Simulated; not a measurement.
## One crystal, many levels of theory: Sb (honeycomb multilayer)

Aim: the gap of Sb (honeycomb multilayer) at several levels of theory on one structure, with the time that each takes.

Main program and level: unnamed code; density functionals, hybrids and G0W0, plane waves, PAW.

In doubt: masses and optical values from hybrid runs of this build are listed as unsure (step 6), which bears on the screening that GW takes from such a start.

**1. The structure**

The cell holds 6 atoms: 6 Sb. Cell: a = 4.079 Å, b = 4.079 Å, c = 49.100 Å, α = 90.0°, β = 90.0°, γ = 120.0°. Regions: layer 1 (Sb-hc), 2 atoms (2 Sb); layer 2 (Sb-hc), 2 atoms (2 Sb); layer 3 (Sb-hc), 2 atoms (2 Sb). Vacuum lies along c.

The structure was relaxed with PBE-D3(BJ). The runs that relaxed it are not among those shown. Spin-orbit coupling is left out unless a step names it. The Coulomb interaction is cut off across the vacuum.

**2. PBE on the 6×6×1 mesh**

The cheap functional maps the bands first; the places of the edges decide which points the dearer methods must see.

This step: DFT, PBE, plane waves, PAW; PAW set soft_1.

File input.yaml:

```yaml
crystal:
  lattice:
    - [4.0788633379, 0.0, 0.0]
    - [-2.0394316689, 3.5323992692, 0.0]
    - [0.0, 0.0, 49.1]
  atoms:
    - { symbol: Sb, position: [0.3333333333, 0.6666666667, 0.4016049254] }
    - { symbol: Sb, position: [0.6666666667, 0.3333333333, 0.3681037913] }
    - { symbol: Sb, position: [0.6666666667, 0.3333333333, 0.5167586587] }
    - { symbol: Sb, position: [0.3333333333, 0.6666666667, 0.4832413413] }
    - { symbol: Sb, position: [0.3333333333, 0.6666666667, 0.6318962087] }
    - { symbol: Sb, position: [0.6666666667, 0.3333333333, 0.5983950746] }
  periodic: [true, true, false]
kpoints:
  mp_grid: { grid: [6, 6, 1] }
  band_path:
    path:
      - [0, 0, 0]
      - [0.5, 0, 0]
      - [0.3333333333333, 0.3333333333333, 0]
      - [0, 0, 0]
    npoints: 10
hamiltonian:
  xc: pbe
  pseudopotentials: { kind: paw, paw: { folder: soft_1 } }
scf:
  occupations: { method: fermi_dirac, width: 0.02 }
  n_extra_bands: 6
output:
  eigenvalues: true
  write_density: true
  write_potential: true
  elf: true
  volumetric_format: npy
```

Run with:

```
$ dft run input.yaml --threads 4 --pin off --max-ram 17510MiB --backend cpu --events-out ev --progress --plain --runs-dir out
```

Numbers of over 12 decimals in the logs are rounded to 6 here.

The log of the run:

```text
scf.n_extra_bands = 6 over 45 filled bands (N_el = 90.0): the run solves 51 bands
Engine: dft, aarch64-unknown-linux-gnu
Pseudopotentials: kind: paw
Pseudopotential: Sb, paw, valence charge 15, recommended cutoff 420 eV (normal), soft_1/Sb.paw
Functional definition: PBE
  parameter kappa = 0.804
  parameter beta = 0.066725
  exchange = pbe_x(kappa = kappa, mu = beta*pi^2/3)
  correlation = pbe_c(beta = beta)
Crystal: 6 atoms, lattice volume = 707.441 Å³
Basis set: ecut = 420 eV, 13773 PW (Γ)
Bands: 51, of which v1, the nominal top of the filled ones, is band 45 counted from 1 (44 counted from 0)
Symmetry: 12 space group operations
Space group: P-3m1 (ITA 164), of the structure as read, at distance tolerance 8.9e-5 Å
k-points: 7 of 36
Non-local potential: Sb, projectors of the file, l = 0: 2, l = 1: 2, l = 2: 2, l = 3: 1
PAW form: soft (Blöchl's): semilocal exchange-correlation on the pseudo side does not see the compensation charge
PAW one-centre angular grid: Sb, 590 points (default); XC on 64 Gauss nodes
Initial density: superposition of atomic densities (neutral atoms: chi_scale 0, normalization atom)
Initial wavefunctions: pseudopotential atomic-orbital guess
Functional: x = pbe(κ = 0.804, μ = 0.219515), c = pbe(β = 0.066725)
iter 1 solved again at ethr=8.07e-4 eV; its pass at ethr=3.10e-3 eV (dr2=7.26e-1 eV) is discarded
SCF iter   1: F=—  HF=-38906.941196 eV  |F-HF|=—  |Δ(HF+E_count)|=         —  Δρ=9.85e-3  dr2=7.26e-1  ethr=8.07e-4  ⟨swp⟩=2.0  Hψ=2300  notcnv=0
preconditioner: auto → Resta (q_TF=auto, 1.935 Å⁻¹)  ε∞=2.2  [insulator: Δε(μ)=0.693 eV  Ē_g=6.948 eV  σ=0.020 eV  W_gap=1.00  n_scr=96 (ndim 8)  ℏωp=7.6 eV  f_vac=0.650  D(μ)=0.00/eV (n_scr^D=0)  ε∞_Penn≈2.2  vacuum switching on, ρ_ref=3.5e-3 e/Å³]
SCF iter   2: F=—  HF=-38906.869529 eV  |F-HF|=—  |Δ(HF+E_count)|=   7.17e-2  Δρ=5.43e-3  dr2=2.16e-1  ethr=8.07e-4  ⟨swp⟩=2.4  Hψ=469  notcnv=0
SCF iter   3: F=—  HF=-38906.852306 eV  |F-HF|=—  |Δ(HF+E_count)|=   1.72e-2  Δρ=6.01e-4  dr2=9.47e-3  ethr=2.39e-4  ⟨swp⟩=3.7  Hψ=672  notcnv=0
SCF iter   4: F=—  HF=-38906.854283 eV  |F-HF|=—  |Δ(HF+E_count)|=   1.98e-3  Δρ=4.93e-4  dr2=1.77e-2  ethr=1.05e-5  ⟨swp⟩=4.7  Hψ=696  notcnv=0
SCF iter   5: F=—  HF=-38906.853178 eV  |F-HF|=—  |Δ(HF+E_count)|=   1.10e-3  Δρ=8.31e-5  dr2=1.31e-4  ethr=1.05e-5  ⟨swp⟩=2.9  Hψ=507  notcnv=0  defer=2
SCF iter   6: F=—  HF=-38906.853217 eV  |F-HF|=—  |Δ(HF+E_count)|=   3.85e-5  Δρ=2.75e-5  dr2=7.06e-6  ethr=1.46e-7  ⟨swp⟩=3.7  Hψ=794  notcnv=0  defer=2
SCF iter   7: F=—  HF=-38906.853250 eV  |F-HF|=—  |Δ(HF+E_count)|=   3.32e-5  Δρ=9.66e-6  dr2=7.49e-7  ethr=7.84e-9  ⟨swp⟩=3.3  Hψ=767  notcnv=0  defer=2
SCF iter   8: F=-38906.853251 eV  HF=-38906.853251 eV  |F-HF|=1.00e-7  |Δ(HF+E_count)|=   6.84e-7  Δρ=1.90e-6  dr2=3.36e-8  ethr=1.11e-10  ⟨swp⟩=9.3  Hψ=1464  notcnv=0
SCF 1 converged in 8 iterations: F = -38906.853251 eV  dr2 = 3.36e-8
[...]
NSCF: frozen V_eff on 31 k-points
WARN: The output density's exchange-correlation potential varies sharply where the density is thin. Do not read a vacuum level from v_tot or v_xc, or from such a field of the output density. On a cell that repeats whose density bears no net charge and no dipole along the vacuum's axis use v_es (v_loc + v_h of the components); under efield.dipole_correction with no amplitude use v_es + v_field, which holds any externa [...]
SCF converged after 8 iterations
Free energy (F): -38906.853251 eV
Harris-Foulkes:  -38906.853251 eV  (|F-HF|=1.00e-7)
Internal energy: -38906.853251 eV  (E = F + TS)
E sigma→0 (E₀):  -38906.853251 eV
Fermi energy:    -4.264092 eV
--- Per-component energies (eV) ---
  E_band       = -2274.339036
  E_kinetic    = 973.848979
  E_local      = -359869.243913  (includes V_loc(G=0)·N_el)
  E_nonlocal   = 2338.363011
  E_hartree    = 178482.587502
  E_xc         = -590.428280
  E_vxc        = -540.553661  (∫ρ·V_xc dr)
  E_paw        = -27261.459506  (= ΣΔE_a)
  E_vpaw       = -2141.941424  (= ΣTr[D̂ρ^β])
  E_aug_tail   = 0.000826  (compensation charges beyond the density's cutoff)
  E_ewald      = 167019.478131
  E_smearing   = -0.000000  (= −TS)
  E_closure    = -0.000000  (closes the sum)
  Σ components = -38906.853251   (vs F -38906.853251, Δ=0.00e0)
--- Band table (eV; the first three rows and the last of 7) ---
  k-point 0: bands = [... 41 lower, -4.7491, -4.7168, -4.7168, -4.6615, -3.2774, -2.9194, -2.7075, -2.0568, ... 2 higher]
  k-point 1: bands = [... 41 lower, -5.3613, -5.3156, -5.2836, -4.6066, -3.1626, -2.9635, -2.7618, -1.6165, ... 2 higher]
  k-point 2: bands = [... 41 lower, -6.0636, -6.0317, -5.7063, -5.2710, -3.9219, -3.5077, -3.0646, -2.1113, ... 2 higher]
  k-point 6: bands = [... 41 lower, -6.6717, -6.6717, -6.3073, -6.3073, -3.7379, -3.4083, -3.0744, -1.8532, ... 2 higher]
```

Run time: 11 s. Hardware: 4 threads of Arm Neoverse V1, shared host; peak memory 1.3 GiB.

This step gave:

```
filled bands                    : 45
gap                             : 0.6611 eV
valence top at                  : k = (0.067, 0.067, 0.000)
conduction bottom at            : k = (0.000, 0.333, 0.000)
least direct gap                : 1.100 eV
cell height                     : 49.10 Å
thickness between outer atoms   : 12.95 Å
ionisation potential (top face) : 4.583 eV
electron affinity (top face)    : 3.922 eV
```

The gap is indirect, with the least direct gap 0.44 eV higher.

**3. PBE+SOC on the 6×6×1 mesh**

The many-body steps leave out spin-orbit coupling, so its effect is taken from a two-component run, with twice the bands.

This step: DFT, PBE with spin-orbit coupling, plane waves, PAW; PAW set soft_1.

input.yaml, the sections that differ from step 2:

```yaml
kpoints:
  mp_grid: { grid: [6, 6, 1] }
  band_path:
    path:
      - [0.0, 0.0, 0.0]
      - [0.5, 0.0, 0.0]
      - [0.3333333333, 0.3333333333, 0.0]
      - [0.0666666667, 0.0666666667, 0.0]
      - [0.0, 0.3333333333, 0.0]
      - [0.25, 0.0, 0.0]
    npoints: 1
hamiltonian:
  xc: pbe
  pseudopotentials: { kind: paw_fr, paw: { folder: soft_1 } }
scf:
  occupations: { method: fermi_dirac, width: 0.02 }
  n_extra_bands: 12
magnetization:
  noncollinear: true
  spin_orbit: true
# crystal, output: as in step 2
```

The log of the run:

```text
[...]
non-collinear run that drives no moment, with spin-orbit: no starting moment large enough to seed its density (crystal.atoms[].spin), no starting occupations that ask for one, no magnetisation constraint and no magnetic field, so the semilocal B_xc is pinned to zero
Crystal: 6 atoms, lattice volume = 707.441 Å³
Basis set: ecut = 420 eV, 13773 PW (Γ)
Bands: 102, of which v1, the nominal top of the filled ones, is band 90 counted from 1 (89 counted from 0)
Symmetry: 12 space group operations + 12 with time reversal
[...]
k-points: 7 of 36
Projection manifold: j_resolved (fully-relativistic pseudo-atomic orbitals)
[...]
SCF iter   1: F=—  HF=-38921.412202 eV  |F-HF|=—  |Δ(HF+E_count)|=         —  Δρ=9.76e-3  dr2=7.23e-1  dr2_m=0.00e0 (ungated)  ethr=7.96e-4  |M|=0.00e0 ∫|m|=0.00e0 μB  |m|>n=0.0e0 m-floor=0.0e0 τ_xc=0.0e0  β_m=0.30  ⟨swp⟩=2.0  Hψ=2541  notcnv=0
[...]
site 2: m = (+0.0000, +0.0000, +0.0000) μB, |m| = 0.0000 μB  (R = 1.19 Å)
  site 3: m = (+0.0000, +0.0000, +0.0000) μB, |m| = 0.0000 μB  (R = 1.19 Å)
  site 4: m = (+0.0000, +0.0000, +0.0000) μB, |m| = 0.0000 μB  (R = 1.18 Å)
  site 5: m = (+0.0000, +0.0000, +0.0000) μB, |m| = 0.0000 μB  (R = 1.18 Å)
Free energy (F): -38921.324537 eV
[...]
Internal energy: -38921.324537 eV  (E = F + TS)
E sigma→0 (E₀):  -38921.324537 eV
Entropy (-TS):   -0.000000 eV (-0.000 meV/atom)
Fermi energy:    -4.193441 eV
[...]
--- Band table (eV; the first three rows and the last of 7) ---
  k-point 0: bands = [... 86 lower, -4.4706, -4.4706, -4.4416, -4.4416, -3.3221, -3.3221, -2.9934, -2.9934, ... 8 higher]
  k-point 1: bands = [... 86 lower, -5.1291, -5.1291, -4.5510, -4.5510, -3.1920, -3.1920, -2.9956, -2.9956, ... 8 higher]
  k-point 2: bands = [... 86 lower, -5.6212, -5.6212, -5.2316, -5.2316, -3.9170, -3.9170, -3.5071, -3.5071, ... 8 higher]
  k-point 6: bands = [... 86 lower, -6.4144, -6.4144, -6.2165, -6.2165, -3.7343, -3.7343, -3.4075, -3.4075, ... 8 higher]
[key lines of the parts left out:]
SCF converged after 9 iterations
Magnetization: |M| = 0.0000 μB,  M = (+0.0000, +0.0000, +0.0000) μB
```

Wall time 72 s (4 threads); peak memory 3.7 GiB.

Numbers from this step:

| Item | Value |
| --- | --- |
| gap | 0.5246 eV |
| valence top at | Γ |
| conduction bottom at | k = (0.000, 0.333, 0.000) |
| least direct gap | 1.062 eV |
| cell height | 49.10 Å |
| thickness between outer atoms | 12.95 Å |
| ionisation potential (top face) | 4.441 eV |
| electron affinity (top face) | 3.917 eV |

The gap stands −0.14 eV against PBE.

**4. HSE06 on the 3×3×1 mesh**

HSE06 mixes in a quarter of exact exchange at short range. Exchange couples all pairs of k points, which makes a full band path dear, so levels are read on the mesh and at chosen points.

This step: DFT, HSE06, plane waves, PAW; PAW set soft_1.

Edit input.yaml of step 3 so:

```diff
@@ -14,3 +14,3 @@
 kpoints:
-  mp_grid: { grid: [6, 6, 1] }
+  mp_grid: { grid: [3, 3, 1] }
   band_path:
@@ -25,15 +25,8 @@
 hamiltonian:
-  xc: pbe
-  pseudopotentials: { kind: paw_fr, paw: { folder: soft_1 } }
+  xc: hse06
+  pseudopotentials: { kind: paw, paw: { folder: soft_1 } }
 scf:
-  occupations: { method: fermi_dirac, width: 0.02 }
-  n_extra_bands: 12
-magnetization:
-  noncollinear: true
-  spin_orbit: true
+  occupations: { method: fixed }
+  n_extra_bands: 6
 output:
   eigenvalues: true
-  write_density: true
-  write_potential: true
-  elf: true
-  volumetric_format: npy
```

The log of the run:

```text
[...]
davidson cushion auto → on  (no smearing: the cushion is to keep the highest requested band from converging to the state above it; pin scf.eigensolver.cushion to override)
Crystal: 6 atoms, lattice volume = 707.441 Å³
Basis set: ecut = 420 eV, 13773 PW (Γ)
Bands: 51, of which v1, the nominal top of the filled ones, is band 45 counted from 1 (44 counted from 0)
Symmetry: 12 space group operations
[...]
k-points: 3 of 9
[...]
Internal energy: -38931.293360 eV  (E = F + TS)
E sigma→0 (E₀):  -38931.293360 eV
Fermi energy:    -4.787439 eV
[...]
--- Band table (eV) ---
  k-point 0: bands = [... 41 lower, -5.0151, -4.9828, -4.9828, -4.7874, -2.8094, -2.4424, -2.2085, -1.6628, ... 2 higher]
  k-point 1: bands = [... 41 lower, -6.4414, -6.4092, -5.9832, -5.4790, -3.6466, -3.1999, -2.7280, -1.7167, ... 2 higher]
  k-point 2: bands = [... 41 lower, -7.0760, -7.0760, -6.6499, -6.6499, -3.4852, -3.1216, -2.7563, -1.4616, ... 2 higher]
  the weakly bound empty levels are not read free of the cell's end (exact_exchange)
[key lines of the parts left out:]
Free energy (F): -38931.293360 eV
```

Wall time 2.8 min (4 threads); peak memory 6 GiB.

This step gave:

```yaml
gap: 1.082 eV
valence_top_at: k = (0.067, 0.067, 0.000)
conduction_bottom_at: k = (0.000, 0.333, 0.000)
least_direct_gap: 1.572 eV
ionisation_potential_top_face: 4.729 eV
electron_affinity_top_face: 3.646 eV
```

The gap stands +0.42 eV against PBE.

**5. G0W0@PBE, 3×3×1 mesh, 841 empty bands, screening to 65 eV, PAW set soft_1 files**

Now the one-shot GW correction: screening in the RPA, then the self-energy of the levels asked for. This step takes PAW set soft_1 files.

This step: G0W0 on PBE, plane waves, PAW; PAW set soft_1.

Edit input.yaml of step 4 so:

```diff
@@ -15,13 +15,4 @@
   mp_grid: { grid: [3, 3, 1] }
-  band_path:
-    path:
-      - [0.0, 0.0, 0.0]
-      - [0.5, 0.0, 0.0]
-      - [0.3333333333, 0.3333333333, 0.0]
-      - [0.0666666667, 0.0666666667, 0.0]
-      - [0.0, 0.3333333333, 0.0]
-      - [0.25, 0.0, 0.0]
-    npoints: 1
 hamiltonian:
-  xc: hse06
+  xc: pbe
   pseudopotentials: { kind: paw, paw: { folder: soft_1 } }
@@ -29,4 +20,8 @@
   occupations: { method: fixed }
-  n_extra_bands: 6
-output:
-  eigenvalues: true
+  convergence: { dr2_threshold: 1.0e-10 }
+gw:
+  n_empty_bands: 841
+  ecut_chi: 65.0
+  qp_bands: [v2, c2]
+  qp_kpoints: band_edges
+  screening: { model: contour_deformation }
```

The log of the run:

```text
[...]
Crystal: 6 atoms, lattice volume = 707.441 Å³
Basis set: ecut = 420 eV, 13773 PW (Γ)
Bands: 54, of which v1, the nominal top of the filled ones, is band 45 counted from 1 (44 counted from 0)
Symmetry: 12 space group operations
[...]
k-points: 3 of 9
[...]
1    46     -3.7577    -7.3105    -3.2375   -10.4668  0.7401    -3.8388    -3.8390  root
     1    47     -3.3390    -7.3962    -3.4197   -10.8433  0.7283    -3.3115    -3.3116  root
     2    44     -6.1407   -14.2305     1.5007   -12.5479  0.7029    -6.3238    -6.3227  root
     2    45     -6.1407   -14.2305     1.5007   -12.5479  0.7029    -6.3238    -6.3227  root
     2    46     -3.5721    -6.5318    -3.2517    -9.7124  0.7353    -3.6430    -3.6432  root
     2    47     -3.2358    -6.7512    -3.3578   -10.1026  0.7213    -3.2421    -3.2421  root
[key lines of the parts left out:]
SCF converged after 12 iterations
Free energy (F): -38905.752658 eV
Fermi energy:    -4.511340 eV
```

The job ended after 3.9 min (4 threads; peak memory 6.6 GiB).

Numbers from this step:

| Quantity | Value |
| --- | --- |
| bands summed | 886 |
| plane waves in the screening matrix | 875 |
| G0W0 gap on the mesh | 0.6040 eV |
| k of the valence top | 0, 0, 0 |
| k of the conduction bottom | 0, 0.3333, 0 |
| starting gap on the mesh | 0.7536 eV |
| least direct G0W0 gap on the computed points | 1.349 eV |

The gap on the mesh goes from 0.75 eV to 0.60 eV, a correction of −0.15 eV. Between the two edge states, bare exchange in place of the xc potential would open the gap by 3.52 eV, and correlation takes back 3.66 eV. The start differs from the 0.66 eV found before because this mesh misses an edge.

**6. G0W0@HSE06, 3×3×1 mesh, 391 empty bands, screening to 39 eV, PAW set soft_1 files**

One-shot GW remembers its start. Another functional's orbitals and levels show by how much. Bands and cutoff are not those of the step before, so part of the change comes from them.

This step: G0W0 on HSE06, plane waves, PAW; PAW set soft_1.

Edit input.yaml of step 5 so:

```diff
@@ -16,3 +16,3 @@
 hamiltonian:
-  xc: pbe
+  xc: hse06
   pseudopotentials: { kind: paw, paw: { folder: soft_1 } }
@@ -20,6 +20,5 @@
   occupations: { method: fixed }
-  convergence: { dr2_threshold: 1.0e-10 }
 gw:
-  n_empty_bands: 841
-  ecut_chi: 65.0
+  n_empty_bands: 391
+  ecut_chi: 39
   qp_bands: [v2, c2]
```

The log of the run:

```text
[...]
Crystal: 6 atoms, lattice volume = 707.441 Å³
Basis set: ecut = 420 eV, 13773 PW (Γ)
Bands: 54, of which v1, the nominal top of the filled ones, is band 45 counted from 1 (44 counted from 0)
Symmetry: 12 space group operations
[...]
k-points: 3 of 9
[...]
SCF iter   7: F=-38905.753678 eV  HF=-38905.753702 eV  |F-HF|=2.46e-5  |Δ(HF+E_count)|=   9.53e-5  Δρ=6.41e-5  dr2=3.05e-5  ethr=3.57e-7  ⟨swp⟩=3.3  Hψ=389  notcnv=0
[...]
1    46     -3.6468    -7.0598    -2.9993   -10.1256  0.7705    -3.5802    -3.5803  root
     1    47     -3.2001    -7.1694    -3.1317   -10.4655  0.7617    -3.0351    -3.0357  root
     2    44     -6.6501   -14.2654     1.6190   -12.9747  0.7418    -6.3217    -6.3218  root
     2    45     -6.6501   -14.2654     1.6190   -12.9747  0.7418    -6.3217    -6.3218  root
     2    46     -3.4853    -6.3149    -3.0147    -9.3841  0.7667    -3.4308    -3.4309  root
     2    47     -3.1217    -6.5357    -3.0850    -9.7382  0.7580    -3.0038    -3.0041  root
[key lines of the parts left out:]
Free energy (F): -38931.293360 eV
Fermi energy:    -4.787606 eV
```

Elapsed: 9 min, on 4 threads; peak memory 6.1 GiB.

This step gave:

```yaml
bands_summed: 436
plane_waves_in_the_screening_matrix: 375
g0w0_gap_on_the_mesh: 0.8085 eV
k_of_the_valence_top: 0, 0, 0
k_of_the_conduction_bottom: 0, 0.3333, 0
starting_gap_on_the_mesh: 1.141 eV
least_direct_g0w0_gap_on_the_computed_points: 1.541 eV
```

Against the run with 3×3×1 mesh, 841 empty bands, screening to 65 eV, PAW set soft_1 files on PBE, the gap moves by +0.20 eV, while the start moved by +0.39 eV.

**7. Gap and cost by level**

Times are wall times on 4 threads of Arm Neoverse V1, shared host, good to a factor of about two. G0W0 rows are gaps on the mesh, lowered by the amount that the mesh misses the start's edges, a rough step that assumes the same correction there, and left as they are where G0W0 moved an edge. Each GW time includes its own self-consistent start, and the row with a band path holds that path's cost.

| level | mesh | empty bands, cutoff | gap (eV) | least direct gap (eV) | time |
| --- | --- | --- | --- | --- | --- |
| PBE | 6×6×1 | - | 0.66 | 1.10 | 11 s |
| PBE+SOC | 6×6×1 | - | 0.52 | 1.06 | 72 s |
| HSE06 | 3×3×1 | - | 1.08 | 1.57 | 2.8 min |
| G0W0@PBE | 3×3×1 | 841, 65 eV | 0.51 | - | 3.9 min |
| G0W0@HSE06 | 3×3×1 | 391, 39 eV | 0.75 | - | 9 min |

**8. Summary of results**

```json
{
  "PBE": "0.66 eV",
  "PBE+SOC": "0.52 eV",
  "HSE06": "1.08 eV",
  "G0W0@PBE": "0.51 eV (886 bands)",
  "G0W0@HSE06": "0.75 eV (436 bands)",
  "how G0W0 is read": "gap on the mesh, lowered by the amount that the mesh misses the start's edges, a rough step that assumes the same correction there",
  "known limits": "not at the basis limit; coarse mesh for a sheet; no spin-orbit coupling"
}
```

In words: The lowest rung within 0.25 eV of G0W0@PBE is PBE (0.66 eV). Of the functionals, PBE lies nearest G0W0@PBE (+0.15 eV), at 0.047 times its time. The G0W0 values span 0.24 eV over their starting points, which themselves span 0.42 eV; the highest and lowest are at different counts of bands, so the spread is not like for like. Spin-orbit coupling changes the PBE gap by −0.14 eV; only rows marked SOC hold it. The G0W0 rows differ in bands and cutoff, so their differences hold a basis part of either sign. Bands and cutoff are finite, so the gap is not at the basis limit. The miss can reach some tenths of an eV and take either sign; the mesh is an error of its own. Mesh or cutoff lie under what a gap needs, so these runs test behaviour and cost; their gaps are not to be quoted. The mesh in the plane is coarse for a sheet; gap and any exciton binding can still move on denser ones.

[Paths, hosts, dates, memory and timing lines, banners, echoed tables and standing remarks are left out of the program output.]

[Logs are printed without paths, hosts, clocks, repeated set-up lines and the standing remarks that a program may print on its own settings, such as how far it seeks lower states.]

[Runs of the session that timed out or met a known fault of the program may be left out.]

[Cells called generated may have been cut or substituted from an entry of the Crystallography Open Database or the Materials Project.]

[Hosts, paths, dates, database ids (printed as entryN), source tags and the programs' standing remarks are cut or masked in the printed files.]
